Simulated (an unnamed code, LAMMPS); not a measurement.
# A frame of glassy nearly rigid 62ZrO2-38SiO2 (mol %) from 1800 K, run at 900 K (78 atoms): a short ab initio trajectory, part 2 of 3

Aim: follow a frame of glassy nearly rigid 62ZrO2-38SiO2 (mol %) from 1800 K, run at 900 K (78 atoms) for a short time with forces from DFT, then look at structure and electrons in the last frame.

unnamed code; Kohn-Sham DFT, PBEsol, PAW (set soft_2), plane waves.

The cell: 16 Zr, 10 Si and 52 O. The network of bonds at the start is that of the classical potential that made the cell. The cell was made at 1800 K but the dynamics is set to 900 K: the trajectory isn't one at 1800 K. Sampling is at Γ alone, for a cell whose shortest periodic width is 10 Å.

So far. Step 3 (Dynamics at 900 K): Over the second half of 255 fs the temperature averages 1025 K with swings of 75 K r.m.s. The conserved energy stays within 0.32 meV/atom, peak to peak. From first frame to last O has the largest mean square displacement, 0.23 Å² at the end; the farthest move is 1.01 Å. The count of bonds goes from 131 in the first frame to 129 in the last, by one set of cutoffs: 4 pairs passed out of them and 2 came within. The run spans 0.26 ps, too short for its means to be equilibrium values.

## (4) Structure statistics late in the run

The g(r) is a mean over the second half; what follows it is taken at the last frame.

Density 3.93 g/cm³, 13.92 Å³ an atom.

Mean of 14 frames. Pair distribution functions g(r), in bins of 0.2 Å:

| r (Å) | total | O-O | O-Zr | O-Si | Zr-Zr | Zr-Si | Si-Si |
| --- | --- | --- | --- | --- | --- | --- | --- |
| 1.50 | 0.49 | 0.00 | 0.00 | 2.88 | 0.00 | 0.00 | 0.00 |
| 1.70 | 1.53 | 0.00 | 0.01 | 8.95 | 0.00 | 0.00 | 0.00 |
| 1.90 | 0.79 | 0.00 | 2.73 | 0.28 | 0.00 | 0.00 | 0.00 |
| 2.10 | 1.35 | 0.00 | 4.95 | 0.00 | 0.00 | 0.00 | 0.00 |
| 2.30 | 0.58 | 0.12 | 1.92 | 0.00 | 0.00 | 0.00 | 0.00 |
| 2.50 | 0.73 | 1.29 | 0.56 | 0.05 | 0.00 | 0.00 | 0.00 |
| 2.70 | 1.25 | 2.62 | 0.24 | 0.14 | 0.00 | 0.00 | 0.00 |
| 2.90 | 0.95 | 1.89 | 0.21 | 0.14 | 0.18 | 0.25 | 0.79 |
| 3.10 | 0.81 | 1.30 | 0.25 | 0.26 | 0.71 | 0.43 | 3.88 |
| 3.30 | 0.92 | 1.05 | 0.41 | 0.59 | 1.98 | 2.26 | 2.31 |
| 3.50 | 1.03 | 0.89 | 0.66 | 0.95 | 2.70 | 3.35 | 0.10 |
| 3.70 | 1.02 | 0.83 | 0.90 | 1.43 | 1.55 | 1.84 | 0.14 |
| 3.90 | 0.99 | 0.70 | 1.02 | 1.58 | 1.96 | 0.56 | 0.81 |
| 4.10 | 1.04 | 0.77 | 1.08 | 1.74 | 1.58 | 0.43 | 0.69 |
| 4.30 | 1.08 | 0.85 | 1.33 | 1.51 | 0.90 | 0.76 | 0.62 |
| 4.50 | 1.09 | 0.77 | 1.71 | 1.18 | 0.49 | 0.84 | 1.12 |
| 4.70 | 1.00 | 0.77 | 1.48 | 0.81 | 0.67 | 1.13 | 1.78 |
| 4.90 | 1.06 | 1.06 | 1.22 | 0.79 | 0.68 | 1.28 | 0.85 |

Bonds by pair of elements; cutoffs follow the first minimum of g(r), held within bounds set by covalent radii, and pairs that aren't listed don't count as bonded:

```
pair A-B  cutoff (Å)  bonds  mean length (Å)  spread (Å)  shortest (Å)  B about A  A about B
    O-Zr        2.83     89             2.15       0.201          1.84       1.71       5.56
    O-Si        2.16     40             1.66       0.063          1.54      0.769          4
```

How many atoms have how many bonded neighbours:

```csv
element,mean,2,3,4,5,6
O,2.48,28,23,1,0,0
Si,4,0,0,10,0,0
Zr,5.56,0,0,1,5,10
```

Bond angles, per cent of each kind in bins of 5°:

```
angle (°)  O-Zr-O  O-Si-O  Zr-O-Zr  Si-O-Zr
    60–65     1.9     0.0      0.0      0.0
    65–70     2.9     0.0      0.0      0.0
    70–75     6.3     0.0      0.0      0.0
    75–80     9.7     0.0      0.0      0.0
    80–85    11.2     0.0      1.7      0.0
    85–90    12.1     0.0      3.4      0.0
    90–95     5.3     0.0     10.2      0.0
   95–100     7.3    13.3     16.9      0.0
  100–105     6.3    15.0      6.8      2.8
  105–110     2.9    30.0      6.8      2.8
  110–115     4.9    21.7     11.9     13.9
  115–120     2.9     8.3      3.4      5.6
  120–125     3.9     6.7      5.1      8.3
  125–130     1.5     5.0     10.2     16.7
  130–135     2.4     0.0      6.8      8.3
  135–140     2.4     0.0      1.7     19.4
  140–145     2.4     0.0      0.0      5.6
  145–150     2.4     0.0      3.4      2.8
  150–155     1.9     0.0      1.7      2.8
  155–160     2.4     0.0      5.1      5.6
  160–165     4.4     0.0      3.4      2.8
  165–170     1.9     0.0      0.0      2.8
  170–175     0.5     0.0      1.7      0.0
```

Bond angles (no mean is given where the spread exceeds 20°):

```
  angle  count  mean (°)  spread (°)
 O-Zr-O    206         -           -
 O-Si-O     60       109         7.7
Zr-O-Zr     59         -           -
Si-O-Zr     36       132        15.6
Si-O-Si      8       144          18
```

Oxygen atoms by the number of network formers (Si, P, Ge, B, Al, As, Ga) bound to them:

```
network formers bound to O  O atoms  per cent
                         0       20      38.5
                         1       24      46.2
                         2        8      15.4
```

Network units: each former by its oxygen neighbours and how many of them bridge to another former:

| former | O neighbours | bridging O | atoms |
| --- | --- | --- | --- |
| Si | 4 | 0 | 1 |
| Si | 4 | 1 | 4 |
| Si | 4 | 2 | 3 |
| Si | 4 | 3 | 2 |

Bond length by coordination (bonds to H left out):

```
element  coordination  atoms  mean bond length (Å)
      O             2     28                  1.84
      O             3     23                  2.11
      O             4      1                  2.30
     Zr             4      1                  2.03
     Zr             5      5                  2.11
     Zr             6     10                  2.18
```

Rings of the network by King's shortest-path rule, up to 12 atoms, one path for each pair of neighbours; H, halogens, alkali and alkaline-earth atoms are left out, and the last column divides by all other atoms, bonded or not:

```
ring size (atoms)  rings  per network atom
                4     17             0.218
                6     29             0.372
                8     52             0.667
               10     48             0.615
               12     19             0.244
```

First main peaks of g(r), for some of the pairs, lie near 2.7 Å (O-O), 2.0 Å (O-Zr), 1.6 Å (O-Si), 3.4 Å (Zr-Si) and 3.0 Å (Si-Si). With the cutoffs above, 54 % of O atoms have 2, all Si atoms have 4 and 62 % of Zr atoms have 6 bonded neighbours. Counting bonds to Si alone, not to Zr, 15 % of the oxygens join two of these atoms and 46 % one; 38 % join none. The commonest Si unit has 4 oxygens, 1 of them shared with other formers (4 of 10 atoms). Rings of 8 atoms are the most common (32 % of those counted); sizes run from 4 to 12, where the search stops.

## (5) Single point at the last frame

The last frame is solved again with fuller output, to read the electronic structure of a thermally displaced geometry.

Input file input.yaml:

```yaml
crystal:
  lattice:
    - [10.2791, 0.0, 0.0]
    - [0.0, 10.2791, 0.0]
    - [0.0, 0.0, 10.2791]
  atoms:
    - { symbol: Zr, position: [0.79097, 0.49287, 0.79804] }
    - { symbol: Zr, position: [0.905, 0.22514, 0.17499] }
    - { symbol: Zr, position: [0.44117, 0.60603, 0.30545] }
    - { symbol: Zr, position: [0.53587, 0.48536, 0.01842] }
    - { symbol: Zr, position: [0.84343, 0.18327, 0.59037] }
    - { symbol: Zr, position: [0.7305, 0.19715, 0.87434] }
    - { symbol: Zr, position: [0.77164, 0.78492, 0.00291] }
    - { symbol: Zr, position: [0.40574, 0.57833, 0.68936] }
    - { symbol: Zr, position: [0.46551, 0.18741, 0.59924] }
    - { symbol: Zr, position: [0.12196, 0.68488, 0.81894] }
    - { symbol: Zr, position: [0.65889, 0.46928, 0.45758] }
    - { symbol: Zr, position: [0.53085, 0.24269, 0.26084] }
    - { symbol: Zr, position: [0.22995, 0.37906, 0.21948] }
    - { symbol: Zr, position: [0.6474, 0.89035, 0.35956] }
    - { symbol: Zr, position: [0.2605, 0.93833, 0.62718] }
    - { symbol: Zr, position: [0.36167, 0.9931, 0.30794] }
    - { symbol: Si, position: [0.98864, 0.97645, 0.81975] }
    - { symbol: Si, position: [0.69617, 0.77465, 0.69707] }
    - { symbol: Si, position: [0.333, 0.79855, 0.05411] }
    - { symbol: Si, position: [0.42612, 0.03941, 0.93265] }
    - { symbol: Si, position: [0.18919, 0.30443, 0.68357] }
    - { symbol: Si, position: [0.97623, 0.52471, 0.05748] }
    - { symbol: Si, position: [0.90945, 0.66526, 0.30977] }
    - { symbol: Si, position: [0.00785, 0.97347, 0.36402] }
    - { symbol: Si, position: [0.17611, 0.19058, 0.96106] }
    - { symbol: Si, position: [0.00213, 0.41273, 0.44625] }
    - { symbol: O, position: [0.13339, 0.49104, 0.10844] }
    - { symbol: O, position: [0.85292, 0.35719, 0.46018] }
    - { symbol: O, position: [0.91284, 0.04753, 0.47113] }
    - { symbol: O, position: [0.5579, 0.69392, 0.72357] }
    - { symbol: O, position: [0.18894, 0.14406, 0.63519] }
    - { symbol: O, position: [0.35232, 0.33627, 0.6624] }
    - { symbol: O, position: [0.70043, 0.61401, 0.99037] }
    - { symbol: O, position: [0.48642, 0.81027, 0.34838] }
    - { symbol: O, position: [0.12404, 0.25311, 0.09535] }
    - { symbol: O, position: [0.39908, 0.03728, 0.77839] }
    - { symbol: O, position: [0.5611, 0.13285, 0.9598] }
    - { symbol: O, position: [0.41777, 0.35674, 0.13323] }
    - { symbol: O, position: [0.41721, 0.66523, 0.11288] }
    - { symbol: O, position: [0.84668, 0.13379, 0.00973] }
    - { symbol: O, position: [0.29925, 0.74355, 0.64272] }
    - { symbol: O, position: [0.10374, 0.89882, 0.74092] }
    - { symbol: O, position: [0.43749, 0.01033, 0.51575] }
    - { symbol: O, position: [0.56132, 0.05182, 0.27729] }
    - { symbol: O, position: [0.98259, 0.56455, 0.40343] }
    - { symbol: O, position: [0.30278, 0.49791, 0.36284] }
    - { symbol: O, position: [0.24663, 0.75531, 0.9335] }
    - { symbol: O, position: [0.72817, 0.8593, 0.18012] }
    - { symbol: O, position: [0.19307, 0.3049, 0.84081] }
    - { symbol: O, position: [0.68187, 0.87421, 0.56759] }
    - { symbol: O, position: [0.89119, 0.0511, 0.73415] }
    - { symbol: O, position: [0.98691, 0.04149, 0.22634] }
    - { symbol: O, position: [0.44421, 0.51204, 0.86728] }
    - { symbol: O, position: [0.06495, 0.36899, 0.60155] }
    - { symbol: O, position: [0.6695, 0.37483, 0.91378] }
    - { symbol: O, position: [0.44149, 0.89705, 0.98195] }
    - { symbol: O, position: [0.97533, 0.59856, 0.91455] }
    - { symbol: O, position: [0.34401, 0.17568, 0.28234] }
    - { symbol: O, position: [0.30675, 0.12595, 0.01943] }
    - { symbol: O, position: [0.90638, 0.38089, 0.05251] }
    - { symbol: O, position: [0.72212, 0.24637, 0.22442] }
    - { symbol: O, position: [0.65771, 0.44594, 0.64804] }
    - { symbol: O, position: [0.88072, 0.30574, 0.74969] }
    - { symbol: O, position: [0.81564, 0.66163, 0.68923] }
    - { symbol: O, position: [0.21251, 0.53839, 0.75544] }
    - { symbol: O, position: [0.66804, 0.16453, 0.66528] }
    - { symbol: O, position: [0.7685, 0.63558, 0.3515] }
    - { symbol: O, position: [0.94299, 0.86396, 0.93146] }
    - { symbol: O, position: [0.70438, 0.86123, 0.84293] }
    - { symbol: O, position: [0.96605, 0.81744, 0.35239] }
    - { symbol: O, position: [0.5777, 0.49042, 0.26874] }
    - { symbol: O, position: [0.16684, 0.97988, 0.40503] }
    - { symbol: O, position: [0.5055, 0.57792, 0.50837] }
    - { symbol: O, position: [0.07317, 0.3182, 0.33152] }
    - { symbol: O, position: [0.90522, 0.6559, 0.14778] }
    - { symbol: O, position: [0.28912, 0.87187, 0.18027] }
    - { symbol: O, position: [0.57252, 0.2888, 0.45179] }
    - { symbol: O, position: [0.08807, 0.08432, 0.88788] }
kpoints:
  mp_grid: { grid: [1, 1, 1] }
hamiltonian:
  xc: pbesol
scf:
  occupations: { method: fermi_dirac, width: 0.025 }
output:
  forces: true
  stress: true
  populations: true
  dos:
    method: { smearing: { sigma: 0.08 } }
    de: 0.1
    projected: { site_lists: { O: [O], Si: [Si], Zr: [Zr] } }
  eigenvalues: true
  write_density: true
  write_potential: true
  volumetric_format: npy
  elf: true
```

The run is started by

```sh
$ dft run input.yaml --threads 4 --pin off --max-ram 8192MiB --backend cpu --events-out ev --progress --plain --runs-dir out
```

Numbers of over 12 decimals in the logs are rounded to 6 here.

Log:

```text
[...]
Crystal: 78 atoms, lattice volume = 1086.089 Å³
Basis set: ecut = 420 eV, 21247 PW (Γ), exchange–correlation on 144×144×144 points (8 copies of the dense FFT grid, shifted against one another)
Bands: 350, of which v1, the nominal top of the filled ones, is band 272 counted from 1 (271 counted from 0)
Symmetry: 1 space group operations
[...]
k-points: 1
[...]
SCF iter   1: F=—  HF=-101531.625690 eV  |F-HF|=—  |Δ(HF+E_count)|=         —  Δρ=1.40e-2  dr2=1.83e0  ethr=1.77e-3  ⟨swp⟩=6.0  Hψ=1359  notcnv=0  defer=57
[...]
SCF iter  11: F=-101531.197652 eV  HF=-101531.197652 eV  |F-HF|=5.24e-8  |Δ(HF+E_count)|=   1.10e-7  Δρ=2.27e-6  dr2=7.33e-8  ethr=1.84e-11  ⟨swp⟩=13.0  Hψ=2795  notcnv=0
SCF 1 converged in 11 iterations: F = -101531.197652 eV  dr2 = 7.33e-8
[...]
SCF converged after 11 iterations
Free energy (F): -101531.197652 eV
[...]
Internal energy: -101531.197652 eV  (E = F + TS)
E sigma→0 (E₀):  -101531.197652 eV
Fermi energy:    7.420495 eV
[...]
--- Forces (eV/Å), atoms counted from 1 ---
  atom   1  Zr    -1.18403709    -0.97067814    -1.61091701
  atom   2  Zr     1.11041115    -2.84102581    -1.41078417
  atom   3  Zr    -0.57662592     2.67226569     1.61642190
  atom   4  Zr     0.36082055     0.67310191     0.21423418
  atom   5  Zr     0.52538523     0.06828727     0.96758859
  atom   6  Zr     0.31381951    -2.32269366     0.61423523
  atom   7  Zr     1.32589587     2.81196036     1.60854407
  atom   8  Zr     0.88247729     0.61612742    -1.00065123
  atom   9  Zr     1.36242644    -0.97438194     1.12210108
  atom  10  Zr     0.27047258     1.31308921    -2.08918759
  atom  11  Zr     1.70899507     1.41307869     0.69218598
  atom  12  Zr     1.52034314     1.23192528    -0.89447917
  atom  13  Zr     0.28060593    -2.26690330    -0.39251379
  atom  14  Zr     3.04432219    -0.19643041     0.03820195
[...]
atom  77  O     -1.52830143    -1.03338186     0.10705886
  atom  78  O     -0.64430142    -0.56474207     0.47938519
  max |Σ_I F_I| component: 1.16e-4 eV/Å
--- Stress (GPa, compression-positive) ---
       -4.399395       1.150174       0.526504
        1.150174      -5.980001       0.171301
        0.526504       0.171300      -5.962791
  P = ⅓ Tr σ = -5.4474 GPa (-54.474 kbar)
--- Band table (eV) ---
[...]
--- Löwdin populations: 78 sites ---
  site symbol       q [e]
     0     Zr     10.5222
     1     Zr     10.5013
     2     Zr     10.6446
[...]
77      O      6.7866
  spilling = 0.007442 (of n_electrons = 544.000000)
```

It took 21 s on 4 threads of Arm Neoverse V2, shared host; peak memory 1.4 GiB; 78 s of CPU time.

Numbers from this run:

| Property | Result |
| --- | --- |
| free energy | -101531.1977 eV |
| free energy per atom | -1301.6820 eV/atom |
| SCF cycles | 11 |
| pressure | -5.447 GPa |
| r.m.s. force component | 1.356 eV/Å |
| longest force | 5.266 eV/Å |
| Fermi energy | 7.42 eV |
| gap (highest filled to lowest empty level) | 2.408 eV |
| spilling of the projection | 0.007442 |

Neighbours are counted within 2.83 Å (O-Zr), 2.16 Å (O-Si), the cutoffs taken from the dynamics.

Length of the force by element and coordination:

| element | coordination | atoms | mean length of the force (eV/Å) | spread | least | most |
| --- | --- | --- | --- | --- | --- | --- |
| O | all | 52 | 1.88 | 0.950 | 0.456 | 4.40 |
| O | 2 | 28 | 1.86 | 1.12 | 0.456 | 4.40 |
| O | 3 | 23 | 1.91 | 0.716 | 0.663 | 3.49 |
| O | 4 | 1 | 1.81 | 0 | 1.81 | 1.81 |
| Si | all | 10 | 3.00 | 1.35 | 1.09 | 5.27 |
| Zr | all | 16 | 2.26 | 0.753 | 0.793 | 3.50 |
| Zr | 4 | 1 | 3.05 | 0 | 3.05 | 3.05 |
| Zr | 5 | 5 | 2.46 | 0.853 | 1.10 | 3.50 |
| Zr | 6 | 10 | 2.08 | 0.657 | 0.793 | 3.36 |

Löwdin charges by element and coordination (they lack the spilled electrons, 0.052 e an atom on average):

```csv
element,coordination,atoms,mean charge (e),spread,least,most
O,all,52,-0.688,0.0723,-0.828,-0.494
O,2,28,-0.701,0.078,-0.828,-0.494
O,3,23,-0.677,0.0616,-0.777,-0.576
O,4,1,-0.606,0,-0.606,-0.606
Si,all,10,1.64,0.0409,1.57,1.69
Zr,all,16,1.46,0.0517,1.36,1.55
Zr,4,1,1.47,0,1.47,1.47
Zr,5,5,1.47,0.0628,1.36,1.54
Zr,6,10,1.46,0.0474,1.36,1.55
```

States in the cell by windows of 1 eV, zero at the Fermi level; the larger projections on atomic orbitals stand beside the total:

```csv
from (eV),to (eV),total,O p,Zr d
-14,-11,0.0,0.0,0.0
-11,-10,2.0,1.3,0.0
-10,-9,6.0,3.9,0.2
-9,-8,5.9,3.9,0.2
-8,-7,12.3,8.5,0.9
-7,-6,32.6,23.5,4.4
-6,-5,53.3,39.9,8.7
-5,-4,58.3,47.3,7.1
-4,-3,65.9,57.4,5.1
-3,-2,50.7,46.5,2.3
-2,-1,25.0,23.5,0.8
-1,1,0.0,0.0,0.0
1,2,11.0,1.3,8.7
2,3,37.6,4.8,29.0
3,4,41.3,6.0,29.2
4,5,33.6,5.9,19.1
```

The curve was stored every 0.100 eV, coarse against its broadening of 0.08 eV, so these counts are rough.

Between -26 and -14 eV lie 104 more states.

The stored curve holds about 416 of the 544 electrons; the rest, give or take the few that broadening carries across the Fermi level, lie in deeper levels below its range.

The levels nearest the highest filled one (over half full), pooled over k-points and spins:

```
level less the highest filled one (eV)  occupation
                                -0.438           2
                                -0.381           2
                                -0.367           2
                                -0.270           2
                                -0.242           2
                                     0           2
                                  2.41           0
                                  2.81           0
                                  2.83           0
                                  3.03           0
                                  3.11           0
                                  3.21           0
```

ELF in the bc plane at fractional x = 0.426, with atoms of Zr and Si and O within 0.2 Å of it. It is the smooth field of the valence electrons, not physical close to the nuclei.

Values, 13 rows by 16 columns, each cell a mean:
```
0.22 0.16 0.17 0.05 0.01 0.03 0.15 0.41 0.53 0.35 0.07 0.04 0.19 0.74 0.67 0.76
0.48 0.40 0.17 0.04 0.01 0.03 0.44 0.79 0.67 0.73 0.19 0.01 0.03 0.28 0.38 0.32
0.74 0.75 0.40 0.04 0.06 0.08 0.14 0.55 0.58 0.40 0.10 0.06 0.03 0.01 0.11 0.64
0.74 0.67 0.26 0.10 0.37 0.64 0.35 0.12 0.65 0.63 0.53 0.09 0.05 0.02 0.10 0.55
0.20 0.16 0.66 0.67 0.36 0.70 0.57 0.13 0.61 0.67 0.46 0.08 0.11 0.06 0.03 0.13
0.73 0.46 0.65 0.78 0.31 0.27 0.18 0.07 0.29 0.39 0.19 0.05 0.07 0.03 0.27 0.74
0.65 0.66 0.19 0.19 0.07 0.06 0.02 0.09 0.46 0.69 0.47 0.06 0.05 0.05 0.28 0.76
0.36 0.21 0.11 0.09 0.09 0.06 0.03 0.08 0.11 0.27 0.21 0.13 0.60 0.60 0.17 0.26
0.59 0.15 0.40 0.32 0.08 0.03 0.05 0.11 0.36 0.64 0.70 0.30 0.76 0.77 0.30 0.56
0.46 0.16 0.47 0.32 0.12 0.18 0.19 0.07 0.34 0.70 0.62 0.17 0.27 0.28 0.12 0.47
0.04 0.07 0.17 0.10 0.35 0.72 0.72 0.33 0.07 0.31 0.57 0.60 0.17 0.08 0.10 0.04
0.04 0.05 0.04 0.05 0.59 0.70 0.73 0.38 0.10 0.65 0.64 0.74 0.44 0.19 0.23 0.14
0.25 0.19 0.13 0.03 0.16 0.49 0.31 0.12 0.09 0.27 0.61 0.56 0.28 0.69 0.72 0.70
```
Columns run along b (10.3 Å), rows up along c (10.3 Å). Atoms in or near the plane, at fractional coordinates: Zr at (0.61, 0.31), Si at (0.04, 0.93), O at (0.36, 0.13), O at (0.67, 0.11), O at (0.01, 0.52), O at (0.51, 0.87), O at (0.90, 0.98).

[end of part 2 of 3]

[Logs are printed without paths, hosts, clocks, repeated set-up lines and the standing remarks that a program may print on its own settings, such as how far it seeks lower states.]

[Hosts, paths, dates, database ids (printed as entryN), source tags and the programs' standing remarks are cut or masked in the printed files.]
